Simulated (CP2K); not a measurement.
# Core excitations of trifluoroethanol

Wanted: line positions and strengths at the F K edge of trifluoroethanol.

Calculated with CP2K 2026.2; linear-response TDDFT with core-valence separation, all-electron GAPW.

## (1) Starting point

Bond lengths: O1–C2 1.435 Å, C2–C3 1.527 Å, C3–F4 1.354 Å, C3–F5 1.351 Å, C3–F6 1.349 Å, O1–H7 0.976 Å, C2–H8 1.094 Å, C2–H9 1.094 Å. Angles: O1–C2–C3 113.9°, O1–C2–H8 107.7°, O1–C2–H9 107.3°, C3–C2–H8 110.1°, C3–C2–H9 109.7°, H8–C2–H9 107.9°, C2–O1–H7 107.5°, C2–C3–F4 110.2°, C2–C3–F5 111.1°, C2–C3–F6 111.9°, F4–C3–F5 107.7°, F4–C3–F6 107.8°, F5–C3–F6 108.0°.

## (2) Geometry

The start structure is a rough guess, built from the bonding pattern.

File run.inp:

```
&GLOBAL
  PROJECT mol
  RUN_TYPE GEO_OPT
  PRINT_LEVEL LOW
  PREFERRED_DIAG_LIBRARY SCALAPACK
&END GLOBAL
&MOTION
  &GEO_OPT
    OPTIMIZER BFGS
    MAX_ITER 60
    MAX_FORCE 6.0E-4
    MAX_DR 6.0E-3
    RMS_DR 3.0E-3
  &END GEO_OPT
&END MOTION
&FORCE_EVAL
  &DFT
    BASIS_SET_FILE_NAME BASIS_MOLOPT_UZH
    POTENTIAL_FILE_NAME POTENTIAL_UZH
    CHARGE 0
    &MGRID
      CUTOFF 320
      REL_CUTOFF 40
    &END MGRID
    &SCF
      EPS_SCF 1.0E-6
      MAX_SCF 60
    &END SCF
    &XC
      &XC_FUNCTIONAL PBE
      &END XC_FUNCTIONAL
    &END XC
  &END DFT
  &SUBSYS
    &CELL
      ABC 11 11 11
      PERIODIC XYZ
    &END CELL
    &TOPOLOGY
      &CENTER_COORDINATES
      &END CENTER_COORDINATES
    &END TOPOLOGY
    &COORD
      O    -1.638000   -0.216400    0.175400
      C    -0.398700    0.483100    0.363400
      C     0.823900   -0.280100   -0.140000
      F     0.658500   -0.623900   -1.439200
      F     1.939100    0.477000   -0.053700
      F     1.034300   -1.412400    0.562800
      H    -1.643700   -0.561500   -0.737200
      H    -0.295100    0.695000    1.431600
      H    -0.480400    1.439100   -0.163100
    &END COORD
    &KIND O
      BASIS_SET TZV2P-MOLOPT-PBE-GTH-q6
      POTENTIAL GTH-PBE-q6
    &END KIND
    &KIND C
      BASIS_SET TZV2P-MOLOPT-PBE-GTH-q4
      POTENTIAL GTH-PBE-q4
    &END KIND
    &KIND F
      BASIS_SET TZV2P-MOLOPT-PBE-GTH-q7
      POTENTIAL GTH-PBE-q7
    &END KIND
    &KIND H
      BASIS_SET TZV2P-MOLOPT-PBE-GTH-q1
      POTENTIAL GTH-PBE-q1
    &END KIND
  &END SUBSYS
&END FORCE_EVAL
```

Started as:

```
OMP_NUM_THREADS=2 cp2k.psmp -i run.inp -o run.out
```

Numbers of over 12 decimals in the logs are rounded to 6 here.

The log of the run:

```text
 [... set-up and first SCF ...]
    14 DIIS/Diag.  0.96E-06    0.6     0.00000046      -101.9218025070 -5.64E-12
  *** SCF run converged in    14 steps ***
  Electronic density on regular grids:        -38.0000023706       -0.0000023706
  Core density on regular grids:               37.9999999987       -0.0000000013
  Total charge density on r-space grids:       -0.0000023719
  Total charge density g-space grids:          -0.0000023719
  Overlap energy of the core charge distribution:               6.0882e-07
[...]
Total charge density on r-space grids:        0.0000093818
  Total charge density g-space grids:           0.0000093818
  Overlap energy of the core charge distribution:               5.26737e-07
  Self energy of the core charge distribution:               -265.483848
  Core Hamiltonian energy:                                     75.957315
  Hartree energy:                                             109.630667
  Exchange-correlation energy:                                -22.029953
  Total energy:                                              -101.925818
 ENERGY| Total FORCE_EVAL ( QS ) energy [hartree]           -101.925818
```

The job ended after 4.6 min (2 threads of Arm Neoverse V2, shared host; peak memory 0.75 GiB).

The optimisation converged. Bond lengths (Å): O1–C2 1.421, C2–C3 1.528, C3–F4 1.379, C3–F5 1.372, C3–F6 1.361, O–H 0.974, C–H 1.097 to 1.103.

## (3) F K edge, PBEh(45%), aug-cc-pVDZ

One atom of each bonding pattern is excited: F4 (bonded to C). In this conformer some atoms with the same bonds differ in their surroundings; their lines aren't computed.

File run.inp:

```
&GLOBAL
  PROJECT mol
  RUN_TYPE ENERGY
  PRINT_LEVEL LOW
  PREFERRED_DIAG_LIBRARY SCALAPACK
&END GLOBAL
&FORCE_EVAL
  &DFT
    BASIS_SET_FILE_NAME EMSL_BASIS_SETS
    POTENTIAL_FILE_NAME POTENTIAL
    AUTO_BASIS RI_XAS MEDIUM
    CHARGE 0
    &MGRID
      CUTOFF 300
      REL_CUTOFF 50
      NGRIDS 5
    &END MGRID
    &QS
      METHOD GAPW
    &END QS
    &POISSON
      PERIODIC NONE
      PSOLVER WAVELET
    &END POISSON
    &SCF
      SCF_GUESS ATOMIC
      EPS_SCF 1.0E-07
      MAX_SCF 60
    &END SCF
    &XC
      &XC_FUNCTIONAL
        &HYB_GGA_XC_PBEH
          _BETA 0.45
        &END HYB_GGA_XC_PBEH
      &END XC_FUNCTIONAL
      &HF
        FRACTION 0.45
        &MEMORY
          MAX_MEMORY 3600
        &END MEMORY
      &END HF
    &END XC
    &XAS_TDP
      &DONOR_STATES
        DEFINE_EXCITED BY_INDEX
        ATOM_LIST 4
        STATE_TYPES 1s
        N_SEARCH 6
        LOCALIZE
      &END DONOR_STATES
      TAMM_DANCOFF T
      N_EXCITED 30
      GRID F 150 200
      &KERNEL
        RI_REGION 3
        &XC_FUNCTIONAL
          &HYB_GGA_XC_PBEH
            _BETA 0.45
          &END HYB_GGA_XC_PBEH
        &END XC_FUNCTIONAL
        &EXACT_EXCHANGE
          FRACTION 0.45
        &END EXACT_EXCHANGE
      &END KERNEL
    &END XAS_TDP
    &LOCALIZE
    &END LOCALIZE
  &END DFT
  &SUBSYS
    &CELL
      ABC 12 12 12
      PERIODIC NONE
    &END CELL
    &TOPOLOGY
      &CENTER_COORDINATES
      &END CENTER_COORDINATES
    &END TOPOLOGY
    &COORD
      O    -1.614983   -0.261800    0.181591
      C    -0.408841    0.467738    0.361435
      C     0.819714   -0.295453   -0.132196
      F     0.675814   -0.626864   -1.462725
      F     1.951342    0.469613   -0.004700
      F     1.039385   -1.453476    0.547779
      H    -1.754122   -0.383547   -0.774648
      H    -0.291643    0.641264    1.438069
      H    -0.416665    1.442526   -0.154605
    &END COORD
    &KIND O
      BASIS_SET aug-cc-pVDZ
      POTENTIAL ALL
    &END KIND
    &KIND C
      BASIS_SET aug-cc-pVDZ
      POTENTIAL ALL
    &END KIND
    &KIND F
      BASIS_SET aug-cc-pVDZ
      POTENTIAL ALL
    &END KIND
    &KIND H
      BASIS_SET aug-cc-pVDZ
      POTENTIAL ALL
    &END KIND
  &END SUBSYS
&END FORCE_EVAL
```

The log of the run:

```text
[banner, memory and clock lines left out]
 [... set-up lines ...]
 [... banner ...]
 TOTAL NUMBERS AND MAXIMUM NUMBERS
  Total number of            - Atomic kinds:                                   4
                             - Atoms:                                          9
                             - Shell sets:                                    63
                             - Shells:                                        69
                             - Primitive Cartesian functions:                123
                             - Cartesian basis functions:                    177
                             - Spherical basis functions:                    165
  Maximum angular momentum of the orbital basis functions:                     2
 SCF PARAMETERS         Density guess:                                    ATOMIC
                        max_scf:                                              60
                        max_scf_history:                                       0
                        max_diis:                                              4
                        eps_scf:                                        1.00E-07
                        eps_scf_history:                                0.00E+00
                        eps_diis:                                       1.00E-01
                        eps_eigval:                                     1.00E-05
                        level_shift [a.u.]:                             0.000000
                        Mixing method:                           DIRECT_P_MIXING
                        No outer SCF
 Extrapolation method: initial_guess
 Number of electrons:                                                         50
 Number of occupied orbitals:                                                 25
 Number of molecular orbitals:                                                25
 Number of orbital functions:                                                165
 Number of independent orbital functions:                                    165
 SCF WAVEFUNCTION OPTIMIZATION
  Step     Update method      Time    Convergence         Total energy    Change
     1 P_Mix/Diag. 0.40E+00    9.1     0.46267848      -453.4123861587 -4.53E+02
     2 P_Mix/Diag. 0.40E+00    1.9     0.28245851      -452.8576438265  5.55E-01
     3 P_Mix/Diag. 0.40E+00    1.9     0.17379694      -452.6159508483  2.42E-01
     4 P_Mix/Diag. 0.40E+00    1.8     0.10614205      -452.5067808315  1.09E-01
     5 P_Mix/Diag. 0.40E+00    1.8     0.06458874      -452.4546666942  5.21E-02
     6 DIIS/Diag.  0.37E-02    1.8     0.04997919      -452.4283922897  2.63E-02
     7 DIIS/Diag.  0.75E-03    1.8     0.00094039      -452.3964974408  3.19E-02
     8 DIIS/Diag.  0.30E-03    1.8     0.00111152      -452.3964991359 -1.70E-06
     9 DIIS/Diag.  0.21E-03    1.8     0.00038260      -452.3964994452 -3.09E-07
    10 DIIS/Diag.  0.10E-03    1.8     0.00016572      -452.3964995084 -6.32E-08
    11 DIIS/Diag.  0.21E-04    1.8     0.00001371      -452.3964995539 -4.55E-08
    12 DIIS/Diag.  0.29E-05    1.8     0.00000184      -452.3964995543 -3.63E-10
    13 DIIS/Diag.  0.11E-05    1.8     0.00000050      -452.3964995543 -1.10E-11
    14 DIIS/Diag.  0.92E-06    1.8     0.00000026      -452.3964995543  0.00E+00
    15 DIIS/Diag.  0.77E-07    1.8     0.00000003      -452.3964995543  0.00E+00
  *** SCF run converged in    15 steps ***
  Electronic density on regular grids:        -35.1979801465       14.8020198535
  Core density on regular grids:               50.0000000000        0.0000000000
  Hard and soft densities (Lebedev):         -173.1960954958     -158.3940789711
  Total Rho_soft + Rho1_hard - Rho1_soft      -49.9999966712
  Total charge density (r-space):               0.0000033288
  Total Rho_soft + Rho0_soft (g-space):         0.0000030058
  Overlap energy of the core charge distribution:               1.48015e-06
  Self energy of the core charge distribution:               -449.057204
  Core Hamiltonian energy:                                    -34.054761
  Hartree energy:                                             106.040749
  Exchange-correlation energy:                                -10.983101
  Hartree-Fock Exchange energy:                               -22.403042
  GAPW| Exc from hard and soft atomic rho1:                   -18.088341
  GAPW| local Eh = 1 center integrals:                        -23.850801
  Total energy:                                              -452.396500
  !===========================================================================!
  !                              XAS TDP                                      !
  !    Starting TDDFPT driven X-rays absorption spectroscopy calculations     !
  !===========================================================================!
  # Create and initialize the XAS_TDP environment
 LOCALIZE| The spread relative to a set of orbitals is computed
 LOCALIZE| Orbitals to be localized: Those with index between          1 and        6
 LOCALIZE| Spread defined by the Berry phase operator
 LOCALIZE| Optimal unitary transformation generated by Jacobi algorithm
  XAS_TDP| Reference calculation: Restricted Closed-Shell Kohn-Sham
  XAS_TDP| Tamm-Dancoff Approximation (TDA): On
  XAS_TDP| Transition Dipole Representation: VELOCITY
  XAS_TDP| EPS_PGF_XAS: 1.0E-05 (= EPS_PGF_ORB)
  XAS_TDP| EPS_FILTER: 1.0E-10
  XAS_TDP| Radial Grid(s) Info: Kind,  na,  nr
                                   F, 150, 200
  XAS_TDP| RI Region's Radius:  3.00 Ang
  XAS_TDP| XC Kernel Functional(s) used for the kernel:
 [... set-up lines ...]
  XAS_TDP| Exact Exchange Kernel: Yes
  EXACT_EXCHANGE| Scale: 0.450
  EXACT_EXCHANGE| Potential : Coulomb
  EXACT_EXCHANGE| EPS_SCREENING: 1.0E-08
  XAS_TDP| Overlap matrix occupation:  1.00
  # Localizing core orbitals for better identification
    Spread Functional     sum_in -w_i ln(|z_in|^2)    sum_in w_i(1-|z_in|^2)
                          sum_in w_i(1-|z_in|^2)/n
    Initial Spread (Berry) :                 0.3789613749        0.3786068596
                                             0.0631011433
    Localization by iterative Jacobi rotation
    Localization  for spin   1 converged in      2 iterations
    Spread Functional     sum_in -w_i ln(|z_in|^2)    sum_in w_i(1-|z_in|^2)
                          sum_in w_i(1-|z_in|^2)/n
    Total Spread (Berry) :                   0.3754840311        0.3751333274
                                             0.0625222212
  # Diagonalize localized MOs wrt the KS matrix in the subspace of each excited
    atom for better donor state identification.
  # Assign the relevant subset of the    6  lowest energy MOs to excited atoms
                    Associated    Associated        Distance to   MO spread (Ang^2)
  Spin  MO index    atom index     atom kind    MO center (Ang)   -w_i ln(|z_ij|^2)
     1         2             4             F          7.437E-05           1.171E-02
  # Integrating the xc kernel on the atomic grids ...
      Excited atom, natoms in RI_REGION:
                 4                    8
  # Computing the RI 3-center Coulomb integrals ...
  # Computing the RI 3-center Exchange integrals for batch    1(/   1) of 1 atoms of kind: F
  # Start of calculations for donor state of type 1s for atom   4 of kind F
    The following localized MO(s) have been associated with the donor state(s)
    based on the overlap with the components of a minimal STO basis:
                                             Spin   MO index     overlap(sum)
                                                1          2          0.99779
    The next best overlap for spin 1 is 0.00000 for MO with index    1
    Mulliken population analysis retricted to the associated MO(s) yields:
                                                  Spin  MO index     charge
                                                     1         2      0.998
    Calculations done:
    First singlet XAS excitation energy (eV):                684.103257
  !===========================================================================!
  !     End of TDDFPT driven X-rays absorption spectroscopy calculations      !
  !===========================================================================!
 ENERGY| Total FORCE_EVAL ( QS ) energy [hartree]           -452.396500
```

It took 40 s on 2 threads; peak memory 1.5 GiB; 68 s of CPU time.

165 basis functions. The leading line of an atom is its first one with 35 % of the strongest within 2.5 eV of its lowest line over the strength cut. The first lines with a strength over 0.0015, states within 0.01 eV together:

```csv
atom,energy (eV),states,"strength, one atom"
F4 (bonded to C),684.10,1,0.0304
,685.18,1,0.0133
,685.81,1,0.0046
,686.25,1,0.0015
,686.50,1,0.0046
,686.85,1,0.0027
,687.36,1,0.0053
```

On this uncorrected scale the thresholds (GW2X ionisation energy less its shift, from the run below) lie at F4 687.1 eV; lines above them are discretised continuum.

Broadened with Gaussians of full width 0.5 eV, alike atoms added (oscillator strength per eV; rows of zeros left out):

| E (eV) | sum |
| --- | --- |
| 683.50 | 0.001 |
| 683.75 | 0.014 |
| 684.00 | 0.051 |
| 684.25 | 0.045 |
| 684.50 | 0.010 |
| 684.75 | 0.004 |
| 685.00 | 0.017 |
| 685.25 | 0.024 |
| 685.50 | 0.011 |
| 685.75 | 0.009 |
| 686.00 | 0.008 |
| 686.25 | 0.008 |
| 686.50 | 0.011 |
| 686.75 | 0.009 |
| 687.00 | 0.007 |
| 687.25 | 0.010 |
| 687.50 | 0.010 |
| 687.75 | 0.004 |
| 688.00 | 0.002 |
| 688.25 | 0.004 |
| 688.50 | 0.007 |
| 688.75 | 0.006 |
| 689.00 | 0.004 |
| 689.25 | 0.002 |
| 689.50 | 0.004 |
| 689.75 | 0.008 |
| 690.00 | 0.007 |
| 690.25 | 0.009 |
| 690.50 | 0.011 |
| 690.75 | 0.012 |
| 691.00 | 0.011 |
| 691.25 | 0.005 |
| 691.50 | 0.002 |
| 691.75 | 0.001 |
| 692.00 | 0.001 |
| 692.25 | 0.003 |
| 692.50 | 0.004 |
| 692.75 | 0.004 |
| 693.00 | 0.006 |
| 693.25 | 0.005 |
| 693.50 | 0.003 |
| 693.75 | 0.002 |

## (4) GW2X correction, F K edge

Changed: GW2X switched on. The orbitals of the earlier run with this functional and basis are copied in, so most of the SCF is skipped.

Edit run.inp of step 3 so:

```diff
@@ -25,3 +25,3 @@
     &SCF
-      SCF_GUESS ATOMIC
+      SCF_GUESS RESTART
       EPS_SCF 1.0E-07
@@ -64,2 +64,4 @@
       &END KERNEL
+      &GW2X
+      &END GW2X
     &END XAS_TDP
```

The log of the run:

```text
 [... SCF ...]
 Total energy:                                              -452.396500
 [...]
  # Start of calculations for donor state of type 1s for atom   4 of kind F
    The following localized MO(s) have been associated with the donor state(s)
    based on the overlap with the components of a minimal STO basis:
                                             Spin   MO index     overlap(sum)
                                                1          2          0.99779
    The next best overlap for spin 1 is 0.00000 for MO with index    1
    Mulliken population analysis retricted to the associated MO(s) yields:
                                                  Spin  MO index     charge
                                                     1         2      0.998
    - GW2X correction for donor MO with spin  1 and MO index    2:
                             iteration                convergence (eV)
                                     1                       19.602180
                                     2                        4.143353
                                     3                        0.072307
                                     4                        0.000019
      Final GW2X shift for this donor MO (eV):   6.474394
    Calculations done:
    First singlet XAS excitation energy (eV):                690.577652
    Ionization potentials for XPS (GW2X):                    693.526623
  !===========================================================================!
  !     End of TDDFPT driven X-rays absorption spectroscopy calculations      !
  !===========================================================================!
 ENERGY| Total FORCE_EVAL ( QS ) energy [hartree]           -450.706553
```

It took 16 s on 2 threads; peak memory 1.5 GiB.

The closing ENERGY line (-450.707 Ha) differs from the SCF total energy (-452.396 Ha); it is printed after the GW2X step and isn't used here.

Against PBEh(45%) in aug-cc-pVDZ, the leading line moves by +6.48 eV, to 690.58 eV.

```csv
atom,GW2X shift (eV),core ionisation energy (eV),leading line (eV),term value (eV)
F4,6.47,693.53,690.58,2.95
```

## (5) Another basis, F K edge

Changed: basis from aug-cc-pVDZ to pc-2.

Edit run.inp of step 3 so:

```diff
@@ -89,3 +89,3 @@
     &KIND O
-      BASIS_SET aug-cc-pVDZ
+      BASIS_SET pc-2
       POTENTIAL ALL
@@ -93,3 +93,3 @@
     &KIND C
-      BASIS_SET aug-cc-pVDZ
+      BASIS_SET pc-2
       POTENTIAL ALL
@@ -97,3 +97,3 @@
     &KIND F
-      BASIS_SET aug-cc-pVDZ
+      BASIS_SET pc-2
       POTENTIAL ALL
@@ -101,3 +101,3 @@
     &KIND H
-      BASIS_SET aug-cc-pVDZ
+      BASIS_SET pc-2
       POTENTIAL ALL
```

The log of the run:

```text
 [... SCF ...]
 Total energy:                                              -452.526720
 [...]
  # Start of calculations for donor state of type 1s for atom   4 of kind F
    The following localized MO(s) have been associated with the donor state(s)
    based on the overlap with the components of a minimal STO basis:
                                             Spin   MO index     overlap(sum)
                                                1          2          0.99939
    The next best overlap for spin 1 is 0.00000 for MO with index    1
    Mulliken population analysis retricted to the associated MO(s) yields:
                                                  Spin  MO index     charge
                                                     1         2      1.000
    Calculations done:
    First singlet XAS excitation energy (eV):                683.499607
  !===========================================================================!
  !     End of TDDFPT driven X-rays absorption spectroscopy calculations      !
  !===========================================================================!
 ENERGY| Total FORCE_EVAL ( QS ) energy [hartree]           -452.526720
```

Elapsed: 56 s, on 2 threads; peak memory 2.3 GiB.

Against PBEh(45%) in aug-cc-pVDZ, the leading line moves by -0.60 eV, to 683.50 eV; the strength of F4's goes from 0.0304 to 0.0355. The next line of F4 over the strength cut lies 1.45 eV higher, against 1.08.

| atom | energy (eV) | states | strength, one atom |
| --- | --- | --- | --- |
| F4 (bonded to C) | 683.50 | 1 | 0.0355 |
|  | 684.95 | 1 | 0.0109 |
|  | 685.82 | 1 | 0.0058 |
|  | 686.38 | 1 | 0.0022 |

(Part 1 of 2 ends here.)

[Banner, clock and machine lines of the logs are left out without a mark of their own.]

[Logs are printed without paths, hosts, clocks, repeated set-up lines and the standing remarks that a program may print on its own settings, such as how far it seeks lower states.]

[Hosts, paths, dates, database ids (printed as entryN), source tags and the programs' standing remarks are cut or masked in the printed files.]
